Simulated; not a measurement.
# A breaking trace: Cl, between Co atomic chains, part 2 of 4

Aim: conductance and force as the electrodes are drawn apart.

DFT PBE, plane waves, PAW; relaxation of a junction, electrodes held but for their tips (the session's first sound run).

So far. Step 2 (Relaxing the junction, displacement 0 Å): The largest force component on a free atom ends at 0.049 eV/Å, under the limit of 0.07. The apex atoms end 4.45 Å apart, and their nearest bridge atoms lie at 2.22 Å (Co–Cl) and 2.22 Å (Co–Cl).

### 3. The open system, displacement 0 Å

This step: DFT PBE, plane waves, PAW; transmission of a junction between electrodes.

The cell is now read as a scatterer between two semi-infinite leads, named by two sites one period apart. The scattering states in its self-consistent potential are matched to the leads' states at each energy. One point across is taken, as for a wire in vacuum.

Contents of input.yaml:

```yaml
crystal:
  lattice:
    - [7.0, 0.0, 0.0]
    - [0.0, 7.0, 0.0]
    - [0.0, 0.0, 28.21]
  atoms:
    - { symbol: Co, position: [0.5, 0.5, -2.0e-10], spin: 2.0 }
    - { symbol: Co, position: [0.5, 0.5, 0.0762141083], spin: 2.0 }
    - { symbol: Co, position: [0.5, 0.5, 0.1524282168], spin: 2.0 }
    - { symbol: Co, position: [0.5, 0.5, 0.2286423253], spin: 2.0 }
    - { symbol: Co, position: [0.5, 0.5, 0.3089327448], spin: 2.1 }
    - { symbol: Co, position: [0.5, 0.5, 0.3830498224], spin: 2.05 }
    - { symbol: Cl, position: [0.5, 0.5, 0.4618929458] }
    - { symbol: Co, position: [0.5, 0.5, 0.5407360691], spin: 2.05 }
    - { symbol: Co, position: [0.5, 0.5, 0.6148531468], spin: 2.1 }
    - { symbol: Co, position: [0.5, 0.5, 0.6951435663], spin: 2.0 }
    - { symbol: Co, position: [0.5, 0.5, 0.7713576748], spin: 2.0 }
    - { symbol: Co, position: [0.5, 0.5, 0.8475717833], spin: 2.0 }
    - { symbol: Co, position: [0.5, 0.5, 0.9237858918], spin: 2.0 }
magnetization:
  spin_polarized: true
kpoints:
  mp_grid: { grid: [1, 1, 4] }
scf:
  occupations: { method: fermi_dirac, width: 0.05 }
hamiltonian:
  xc: pbe
output:
  transmission:
    leads: [[12, 0]]
    e_range: [-0.5, 0.5]
    de: 0.05
    kmesh: [1, 1]
    reduced_basis: true
  write_potential: true
  write_density: true
  volumetric_format: npy
basis:
  ecutwfc: "340 eV"
```

The run is started by

```sh
> dft run input.yaml --threads 8 --pin off --max-ram 16384MiB --backend cpu --events-out ev --progress --plain --runs-dir out
```

Numbers of over 12 decimals in the logs are rounded to 6 here.

What it wrote:

```text
[...]
Crystal: 13 atoms, lattice volume = 1382.290 Å³
Basis set: ecut = 340 eV, 19729 PW (Γ)
Bands: 142, of which v1, the nominal top of the filled ones, is band 106 counted from 1 (105 counted from 0)
Symmetry: 16 space group operations
[...]
k-points: 3 of 4
[...]
Starting moments: Σ|m| = 24.3 μB on 12 of 13 sites
[...]
SCF iter   1: F=—  HF=-62545.275426 eV  |F-HF|=—  |Δ(HF+E_count)|=         —  Δρ=3.54e-2 (↑3.54e-2 ↓1.23e-2)  dr2=1.71e1  dr2_m=5.59e0  M=28.562 μB ∫|m|=28.792 μB  β_m=0.30  ethr=3.10e-3  ⟨swp⟩=7.8  Hψ=3834  notcnv=0  defer=9
[...]
SCF iter  17: F=-62557.828276 eV  HF=-62557.828276 eV  |F-HF|=2.88e-8  |Δ(HF+E_count)|=   3.95e-9  Δρ=1.65e-6 (↑1.98e-7 ↓1.65e-6)  dr2=3.51e-8  dr2_m=8.05e-9  M=26.984 μB ∫|m|=27.583 μB  ethr=4.20e-11  ⟨swp⟩=12.0  Hψ=3804  notcnv=0
SCF 1 converged in 17 iterations: F = -62557.828276 eV  dr2 = 3.51e-8
[...]
transmission: 64 of 384 steps passed
transmission: 96 of 384 steps passed
[...]
transmission: 384 of 384 steps passed
Symmetry: 8 space group operations
[...]
SCF iter  16: F=-62557.889395 eV  HF=-62557.889395 eV  |F-HF|=2.15e-9  |Δ(HF+E_count)|=  1.46e-11  Δρ=3.51e-7 (↑8.66e-8 ↓3.51e-7)  dr2=2.38e-9  dr2_m=2.96e-10  M=26.983 μB ∫|m|=27.593 μB  ethr=1.11e-12  ⟨swp⟩=1.0  Hψ=2330  notcnv=0
SCF 2 converged in 16 iterations: F = -62557.889395 eV  dr2 = 2.38e-9
[...]
SCF iter   2: F=-62557.889395 eV  HF=-62557.889395 eV  |F-HF|=5.53e-10  |Δ(HF+E_count)|=  3.20e-10  Δρ=1.80e-7 (↑7.27e-8 ↓1.80e-7)  dr2=8.62e-10  dr2_m=6.42e-11  M=26.983 μB ∫|m|=27.593 μB  ethr=1.10e-12  ⟨swp⟩=7.5  Hψ=2185  notcnv=0
SCF 3 converged in 2 iterations: F = -62557.889395 eV  dr2 = 8.62e-10
transmission: 64 of 384 steps passed
transmission: 96 of 384 steps passed
[...]
transmission: 384 of 384 steps passed
Symmetry: 4 space group operations
k-points: 3 of 4 (time reversal used)
[...]
SCF iter   4: F=—  HF=-62557.889311 eV  |F-HF|=—  |Δ(HF+E_count)|=   2.37e-3  Δρ=6.43e-5 (↑7.55e-6 ↓6.43e-5)  dr2=2.21e-4  dr2_m=1.20e-5  M=26.983 μB ∫|m|=27.593 μB  ethr=4.74e-7  ⟨swp⟩=1.0  Hψ=1752  notcnv=0
an SCF along what the orbitals of the run's state read of its open shells (or to have them read: on a GPU, or by another smearing), with 12 of the crystal's symmetry operations given up, reached no lower state that the run goes on to. This is no proof of a minimum
[...]
SCF iter   4: F=—  HF=-62557.888667 eV  |F-HF|=—  |Δ(HF+E_count)|=   9.60e-4  Δρ=8.86e-5 (↑1.39e-5 ↓8.86e-5)  dr2=5.21e-4  dr2_m=2.31e-5  M=26.982 μB ∫|m|=27.585 μB  ethr=4.74e-7  ⟨swp⟩=1.0  Hψ=2390  notcnv=0
[...]
WARN: The output density's exchange-correlation potential varies sharply where the density is thin. Do not read a vacuum level from v_tot or v_xc, or from such a field of the output density. On a cell that repeats whose density bears no net charge and no dipole along the vacuum's axis use v_es (v_loc + v_h of the components); under efield.dipole_correction with no amplitude use v_es + v_field, which holds any externa [...]
SCF converged after 2 iterations
Stability not told: the SCF's own minimisation came to no verdict on its close; the lowest value that the minimisation read is 1.5e-2 (residual 1.8e-3): no lower mode is shown, and none is ruled out
Magnetization: 26.9826 μB (118.9913 up, 92.0087 down)
Absolute magnetization: 27.5936 μB (∫|ρ↑−ρ↓|, with the PAW one-centre terms)
[...]
Per-site moments (μB) at R_I (Å): [(2.029804, 0.886875), (2.032457, 0.886875), (2.047262, 0.886875), (2.012447, 0.886875), (2.103647, 0.862473), (2.054202, 0.862473), (0.047097, 0.917468), (2.054202, 0.862473), (2.103647, 0.862473), (2.012447, 0.886875), (2.047262, 0.886875), (2.032457, 0.886875), (2.029804, 0.886875)]
Free energy (F): -62557.889395 eV
[...]
Internal energy: -62557.803123 eV  (E = F + TS)
E sigma→0 (E₀):  -62557.846259 eV
Entropy (-TS):   -0.086272 eV (-6.636 meV/atom)
Fermi energy:    -2.154099 eV
[...]
--- Band table (eV; the first three rows and the last of 6) ---
  k-point 0 ↑: bands = [... 102 lower, -3.7373, -3.7336, -3.7294, -3.6573, -3.6573, -3.6034, -3.5567, -3.5567, ... 32 higher]
  k-point 1 ↑: bands = [... 102 lower, -3.7505, -3.7505, -3.7388, -3.7336, -3.6959, -3.5342, -3.4809, -3.4809, ... 32 higher]
  k-point 2 ↑: bands = [... 102 lower, -3.7651, -3.7642, -3.7382, -3.7333, -3.6869, -3.4821, -3.4416, -3.4232, ... 32 higher]
  k-point 2 ↓: bands = [... 102 lower, -1.5416, -1.5095, -1.5032, -1.4715, -1.4553, -1.4535, -1.4310, -1.4310, ... 32 higher]
--- Transmission ---
  basis      : 349 plane waves across, 32 finite elements along
  points     : 1, standing for a mesh of 1 x 1
  energies   : 21 from -0.500000 to 0.500000 eV about the Fermi level, 0.050000 eV apart; the leads are filled to 0.000000 eV, and channels, transmission and decay are at 0.000000 eV
  crystal 0  : Co1, at the sites [12, 0], period 2.1500 Å, over 17.20 Å; its Hamiltonian steps by up to 52.1 meV: too much for a lead, lay more layers or, if its atoms are ordered, name the step of that order
    offset         : up to 0.0000 Å between an atom of the period and one for which it stands
    channels       : 1.000000e0 up, 4.000000e0 down
    conductance    : none, the energies end too early or step too widely for 300 K: set another output.transmission.e_range or a lower de, or, where they end at an eighth of basis.ecutwfc, a higher one
  junction   : crystal 0 to crystal 0, -0.38 to 25.68 Å
    transmission   : 2.541315e-1 up, 7.772991e-1 down
    error estimate : 3.159512e-5 up, 5.295760e-5 down from the reduction of the transverse basis, at the most 5.930588e-4 at 0.450000 eV
[...]
```

Wall time 6.3 min (8 threads of Arm Neoverse V2, shared host); peak memory 4.4 GiB.

Reading the cycles: dr2 is the Hartree energy of the density residual (eV), the measure of convergence; HF is the Harris–Foulkes estimate of the energy, which meets the free energy F at convergence.

This step gave:

```yaml
energy_at_zero_smearing: -62557.8463 eV
total_moment: 26.98 μB
absolute_moment: 27.59 μB
transmission_at_the_energy_nearest_the_fermi_level_spin_up: 0.2541
transmission_at_the_energy_nearest_the_fermi_level_spin_down: 0.7773
channels_at_the_energy_nearest_the_fermi_level_spin_up: 1
channels_at_the_energy_nearest_the_fermi_level_spin_down: 4
step_of_the_lead_s_hamiltonian: 52.1 meV
```

The transmission by energy, zero at the Fermi level:

| energy (eV) | spin up | spin down |
| --- | --- | --- |
| -0.500 | 0.257 | 0.318 |
| -0.450 | 0.257 | 0.346 |
| -0.400 | 0.257 | 0.380 |
| -0.350 | 0.257 | 0.420 |
| -0.300 | 0.256 | 0.465 |
| -0.250 | 0.256 | 0.514 |
| -0.200 | 0.255 | 0.567 |
| -0.150 | 0.255 | 0.621 |
| -0.100 | 0.255 | 0.674 |
| -0.050 | 0.254 | 0.726 |
| 0.000 | 0.254 | 0.777 |
| 0.050 | 0.254 | 0.830 |
| 0.100 | 0.254 | 0.886 |
| 0.150 | 0.254 | 0.947 |
| 0.200 | 0.254 | 1.02 |
| 0.250 | 0.254 | 1.09 |
| 0.300 | 0.255 | 1.17 |
| 0.350 | 0.255 | 1.26 |
| 0.400 | 0.255 | 1.34 |
| 0.450 | 0.256 | 1.40 |
| 0.500 | 0.256 | 1.43 |

The open channels of the lead by energy, zero at the Fermi level:

| energy (eV) | spin up | spin down |
| --- | --- | --- |
| -0.500 | 1 | 5 |
| -0.450 | 1 | 5 |
| -0.400 | 1 | 5 |
| -0.350 | 1 | 5 |
| -0.300 | 1 | 5 |
| -0.250 | 1 | 5 |
| -0.200 | 1 | 5 |
| -0.150 | 1 | 5 |
| -0.100 | 1 | 5 |
| -0.050 | 1 | 5 |
| 0.000 | 1 | 4 |
| 0.050 | 1 | 4 |
| 0.100 | 1 | 4 |
| 0.150 | 1 | 5 |
| 0.200 | 1 | 5 |
| 0.250 | 1 | 5 |
| 0.300 | 1 | 5 |
| 0.350 | 1 | 5 |
| 0.400 | 1 | 5 |
| 0.450 | 1 | 5 |
| 0.500 | 1 | 5 |

The transmission at the computed energy nearest the Fermi level is 0.254 and 0.777 for spin up and down, with 1 spin-up and 4 spin-down channels open in the lead. The lead's Hamiltonian steps by 52.1 meV, which the program calls too much for a lead.

### 4. Relaxing the junction, displacement 0.3 Å

This step: DFT PBE, plane waves, PAW; relaxation of a junction, electrodes held but for their tips.

The electrodes are moved to a displacement of 0.3 Å, starting from the last relaxed geometry, with the added length put in thirds behind each tip atom and into one gap between the tips; the free atoms then relax.

The cell differs from the one that the last finished run ended in (c 28.210 → 28.510 Å).

Contents of input.yaml:

```yaml
crystal:
  lattice:
    - [7.0, 0.0, 0.0]
    - [0.0, 7.0, 0.0]
    - [0.0, 0.0, 28.51]
  atoms:
    - { symbol: Co, position: [0.5, 0.5, 0.0], spin: 2.03 }
    - { symbol: Co, position: [0.5, 0.5, 0.075412136], spin: 2.03 }
    - { symbol: Co, position: [0.5, 0.5, 0.150824272], spin: 2.05 }
    - { symbol: Co, position: [0.5, 0.5, 0.226236408], spin: 2.02 }
    - { symbol: Co, position: [0.5, 0.5, 0.305681962], spin: 2.1 }
    - { symbol: Co, position: [0.5, 0.5, 0.382526675], spin: 2.05 }
    - { symbol: Cl, position: [0.5, 0.5, 0.460540161] }
    - { symbol: Co, position: [0.5, 0.5, 0.542061189], spin: 2.05 }
    - { symbol: Co, position: [0.5, 0.5, 0.618905902], spin: 2.1 }
    - { symbol: Co, position: [0.5, 0.5, 0.698351456], spin: 2.02 }
    - { symbol: Co, position: [0.5, 0.5, 0.773763592], spin: 2.05 }
    - { symbol: Co, position: [0.5, 0.5, 0.849175728], spin: 2.03 }
    - { symbol: Co, position: [0.5, 0.5, 0.924587864], spin: 2.03 }
magnetization:
  spin_polarized: true
kpoints:
  mp_grid: { grid: [1, 1, 1] }
scf:
  occupations: { method: fermi_dirac, width: 0.1 }
hamiltonian:
  xc: pbe
relax:
  constraints: [{ sites: [0, 1, 2, 3, 9, 10, 11, 12] }]
  f_tol: 0.07
  max_steps: 30
basis:
  ecutwfc: "340 eV"
```

What it wrote:

```text
[...]
Crystal: 13 atoms, lattice volume = 1396.990 Å³
Basis set: ecut = 340 eV, 19905 PW (Γ), exchange–correlation on 90×90×360 points (8 copies of the dense FFT grid, shifted against one another)
Bands: 142, of which v1, the nominal top of the filled ones, is band 106 counted from 1 (105 counted from 0)
Symmetry: 8 space group operations
[...]
- { symbol: Co, position: [0.5, 0.5, 0.308817] }
    - { symbol: Co, position: [0.5, 0.5, 0.382860] }
    - { symbol: Cl, position: [0.5, 0.5, 0.462306] }
    - { symbol: Co, position: [0.5, 0.5, 0.541749] }
    - { symbol: Co, position: [0.5, 0.5, 0.615785] }
    - { symbol: Co, position: [0.5, 0.5, 0.698351] }
    - { symbol: Co, position: [0.5, 0.5, 0.773763592] }
    - { symbol: Co, position: [0.5, 0.5, 0.849175728] }
    - { symbol: Co, position: [0.5, 0.5, 0.924587864] }
[key lines of the parts left out:]
SCF converged after 8 iterations
Magnetization: 26.9828 μB (118.9914 up, 92.0086 down)
Free energy (F): -62558.051628 eV
Fermi energy:    -2.161749 eV
```

Elapsed: 18 s, on 8 threads; peak memory 1.3 GiB; 2.1 min of CPU time.

Relaxation path:

| step | energy less that of the first step (eV) | largest force component (eV/Å) |
| --- | --- | --- |
| 1 | 0.0000 | 0.7052 |
| 2 | -0.0309 | 0.5415 |
| 3 | -0.0697 | 0.1403 |
| 4 | -0.0711 | 0.0088 |

The run keeps the 8 symmetry operations that it works with, so distortions that break them were not tested.

The atoms that moved most (Å):

| atom | dx | dy | dz | length |
| --- | --- | --- | --- | --- |
| Co5 | 0.000 | 0.000 | 0.089 | 0.089 |
| Co9 | 0.000 | 0.000 | -0.089 | 0.089 |
| Cl7 | 0.000 | 0.000 | 0.050 | 0.050 |
| Co6 | 0.000 | 0.000 | 0.009 | 0.009 |
| Co8 | 0.000 | 0.000 | -0.009 | 0.009 |

By hand: the energy changes by +0.0381 eV over 0.30 Å, a mean force of 0.127 eV/Å × 1.602 = 0.20 nN, on the relaxations' thin mesh.

The largest force component on a free atom ends at 0.009 eV/Å, under the limit of 0.07. The apex atoms end 4.53 Å apart, and their nearest bridge atoms lie at 2.27 Å (Co–Cl) and 2.26 Å (Co–Cl).

### 5. Transmission, displacement 0.3 Å

This step: DFT PBE, plane waves, PAW; transmission of a junction between electrodes.

The transmission is computed for this geometry in the same way.

Contents of input.yaml:

```yaml
crystal:
  lattice:
    - [7.0, 0.0, 0.0]
    - [0.0, 7.0, 0.0]
    - [0.0, 0.0, 28.51]
  atoms:
    - { symbol: Co, position: [0.5, 0.5, 0.0], spin: 2.03 }
    - { symbol: Co, position: [0.5, 0.5, 0.075412136], spin: 2.03 }
    - { symbol: Co, position: [0.5, 0.5, 0.150824272], spin: 2.05 }
    - { symbol: Co, position: [0.5, 0.5, 0.226236408], spin: 2.02 }
    - { symbol: Co, position: [0.5, 0.5, 0.3088167623], spin: 2.12 }
    - { symbol: Co, position: [0.5, 0.5, 0.3828597438], spin: 2.08 }
    - { symbol: Cl, position: [0.5, 0.5, 0.4623064132] }
    - { symbol: Co, position: [0.5, 0.5, 0.5417486404], spin: 2.08 }
    - { symbol: Co, position: [0.5, 0.5, 0.6157848229], spin: 2.12 }
    - { symbol: Co, position: [0.5, 0.5, 0.698351456], spin: 2.02 }
    - { symbol: Co, position: [0.5, 0.5, 0.773763592], spin: 2.05 }
    - { symbol: Co, position: [0.5, 0.5, 0.849175728], spin: 2.03 }
    - { symbol: Co, position: [0.5, 0.5, 0.924587864], spin: 2.03 }
magnetization:
  spin_polarized: true
kpoints:
  mp_grid: { grid: [1, 1, 4] }
scf:
  occupations: { method: fermi_dirac, width: 0.05 }
hamiltonian:
  xc: pbe
output:
  transmission:
    leads: [[12, 0]]
    e_range: [-0.5, 0.5]
    de: 0.05
    kmesh: [1, 1]
    reduced_basis: true
  write_potential: true
  write_density: true
  volumetric_format: npy
basis:
  ecutwfc: "340 eV"
```

What it wrote:

```text
Warning: the atoms were moved onto the symmetric positions of the space group found under crystal.symmetry.tolerance 1.0e-5 (fractional; no operation is sought that the atoms, as they stand in a round, miss by more than twice it, and no atom is moved by as much as it), and the run uses the moved positions. Before a round's move an operation carried an atom to 5.07e-4 Å from where it should land, the largest such dist [...]
[...]
Crystal: 13 atoms, lattice volume = 1396.990 Å³
Basis set: ecut = 340 eV, 19905 PW (Γ)
Bands: 142, of which v1, the nominal top of the filled ones, is band 106 counted from 1 (105 counted from 0)
Symmetry: 16 space group operations
[...]
k-points: 3 of 4
[...]
Starting moments: Σ|m| = 24.66 μB on 12 of 13 sites
[...]
SCF iter   1: F=—  HF=-62545.655645 eV  |F-HF|=—  |Δ(HF+E_count)|=         —  Δρ=3.44e-2 (↑3.44e-2 ↓1.18e-2)  dr2=1.73e1  dr2_m=5.11e0  M=28.693 μB ∫|m|=28.942 μB  β_m=0.30  ethr=3.10e-3  ⟨swp⟩=8.0  Hψ=3874  notcnv=0  defer=8
[...]
SCF iter  17: F=-62557.815277 eV  HF=-62557.815277 eV  |F-HF|=5.44e-8  |Δ(HF+E_count)|=   2.49e-8  Δρ=2.11e-6 (↑5.14e-7 ↓2.11e-6)  dr2=6.48e-8  dr2_m=1.23e-8  M=26.997 μB ∫|m|=27.685 μB  ethr=8.11e-12  ⟨swp⟩=11.8  Hψ=4251  notcnv=0
SCF 1 converged in 17 iterations: F = -62557.815277 eV  dr2 = 6.48e-8
[...]
transmission: 66 of 396 steps passed
transmission: 99 of 396 steps passed
[...]
transmission: 396 of 396 steps passed
Symmetry: 8 space group operations
[...]
SCF iter  11: F=-62557.876506 eV  HF=-62557.876506 eV  |F-HF|=3.19e-8  |Δ(HF+E_count)|=  7.28e-12  Δρ=1.25e-6 (↑5.62e-7 ↓1.25e-6)  dr2=3.32e-8  dr2_m=2.94e-9  M=26.997 μB ∫|m|=27.695 μB  ethr=1.57e-11  ⟨swp⟩=1.0  Hψ=2469  notcnv=0
SCF 2 converged in 11 iterations: F = -62557.876506 eV  dr2 = 3.32e-8
[...]
SCF iter   2: F=-62557.876506 eV  HF=-62557.876506 eV  |F-HF|=5.21e-9  |Δ(HF+E_count)|=   3.76e-9  Δρ=4.01e-7 (↑2.49e-7 ↓4.01e-7)  dr2=7.18e-9  dr2_m=4.37e-10  M=26.997 μB ∫|m|=27.695 μB  ethr=1.56e-11  ⟨swp⟩=8.0  Hψ=2601  notcnv=0
SCF 3 converged in 2 iterations: F = -62557.876506 eV  dr2 = 7.18e-9
transmission: 66 of 396 steps passed
transmission: 99 of 396 steps passed
[...]
transmission: 396 of 396 steps passed
Symmetry: 4 space group operations
k-points: 3 of 4 (time reversal used)
[...]
SCF iter   4: F=—  HF=-62557.875814 eV  |F-HF|=—  |Δ(HF+E_count)|=   5.65e-3  Δρ=2.60e-4 (↑4.16e-5 ↓2.60e-4)  dr2=2.14e-3  dr2_m=1.90e-4  M=26.997 μB ∫|m|=27.689 μB  ethr=4.74e-7  ⟨swp⟩=1.0  Hψ=2379  notcnv=0
[...]
SCF converged after 2 iterations
[...]
Magnetization: 26.9968 μB (118.9984 up, 92.0016 down)
Absolute magnetization: 27.6955 μB (∫|ρ↑−ρ↓|, with the PAW one-centre terms)
[...]
Per-site moments (μB) at R_I (Å): [(2.028309, 0.886875), (2.025233, 0.886874998911), (2.048459, 0.886875), (2.022161, 0.886875), (2.123943, 0.870733), (2.085205, 0.870733), (0.044651, 0.934297), (2.085205, 0.870733), (2.123943, 0.870733), (2.022161, 0.886875), (2.048459, 0.886875), (2.025233, 0.886875), (2.028309, 0.886875)]
Free energy (F): -62557.876506 eV
[...]
Internal energy: -62557.793372 eV  (E = F + TS)
E sigma→0 (E₀):  -62557.834939 eV
Entropy (-TS):   -0.083135 eV (-6.395 meV/atom)
Fermi energy:    -2.149065 eV
[...]
--- Band table (eV; the first three rows and the last of 6) ---
  k-point 0 ↑: bands = [... 102 lower, -3.7567, -3.7522, -3.7444, -3.7142, -3.7142, -3.6354, -3.6298, -3.6298, ... 32 higher]
  k-point 1 ↑: bands = [... 102 lower, -3.7775, -3.7760, -3.7522, -3.7465, -3.7444, -3.5826, -3.5640, -3.5640, ... 32 higher]
  k-point 2 ↑: bands = [... 102 lower, -3.7779, -3.7765, -3.7525, -3.7445, -3.7397, -3.5643, -3.5230, -3.5230, ... 32 higher]
  k-point 2 ↓: bands = [... 102 lower, -1.5628, -1.5313, -1.5181, -1.5181, -1.5063, -1.5063, -1.4894, -1.4683, ... 32 higher]
--- Transmission ---
  basis      : 349 plane waves across, 33 finite elements along
  points     : 1, standing for a mesh of 1 x 1
[...]
channels       : 1.000000e0 up, 4.000000e0 down
[...]
junction   : crystal 0 to crystal 0, -0.38 to 25.98 Å
    transmission   : 2.518768e-1 up, 7.034136e-1 down
[...]
```

Run time: 5.4 min. Hardware: 8 threads; peak memory 4.5 GiB; 40 min of CPU time.

Numbers from this step:

```
energy at zero smearing                                       : -62557.8349 eV
total moment                                                  : 27.00 μB
absolute moment                                               : 27.70 μB
transmission at the energy nearest the Fermi level, spin up   : 0.2519
transmission at the energy nearest the Fermi level, spin down : 0.7034
step of the lead's Hamiltonian                                : 50.5 meV
```

Transmission against energy, zero at the Fermi level:

| energy (eV) | spin up | spin down |
| --- | --- | --- |
| -0.500 | 0.243 | 0.209 |
| -0.450 | 0.244 | 0.228 |
| -0.400 | 0.245 | 0.251 |
| -0.350 | 0.246 | 0.278 |
| -0.300 | 0.247 | 0.312 |
| -0.250 | 0.248 | 0.353 |
| -0.200 | 0.249 | 0.402 |
| -0.150 | 0.250 | 0.461 |
| -0.100 | 0.250 | 0.530 |
| -0.050 | 0.251 | 0.611 |
| 0.000 | 0.252 | 0.703 |
| 0.050 | 0.253 | 0.810 |
| 0.100 | 0.253 | 0.930 |
| 0.150 | 0.254 | 1.07 |
| 0.200 | 0.254 | 1.21 |
| 0.250 | 0.255 | 1.37 |
| 0.300 | 0.255 | 1.52 |
| 0.350 | 0.255 | 1.65 |
| 0.400 | 0.255 | 1.73 |
| 0.450 | 0.255 | 1.73 |
| 0.500 | 0.255 | 1.66 |

The transmission at the computed energy nearest the Fermi level is 0.252 and 0.703 for spin up and down, with 1 spin-up and 4 spin-down channels open in the lead. The lead's Hamiltonian steps by 50.5 meV, which the program calls too much for a lead.

[end of part 2 of 4]

[Logs are printed without paths, hosts, clocks, repeated set-up lines and the standing remarks that a program may print on its own settings, such as how far it seeks lower states.]

[Hosts, paths, dates, database ids (printed as entryN), source tags and the programs' standing remarks are cut or masked in the printed files.]
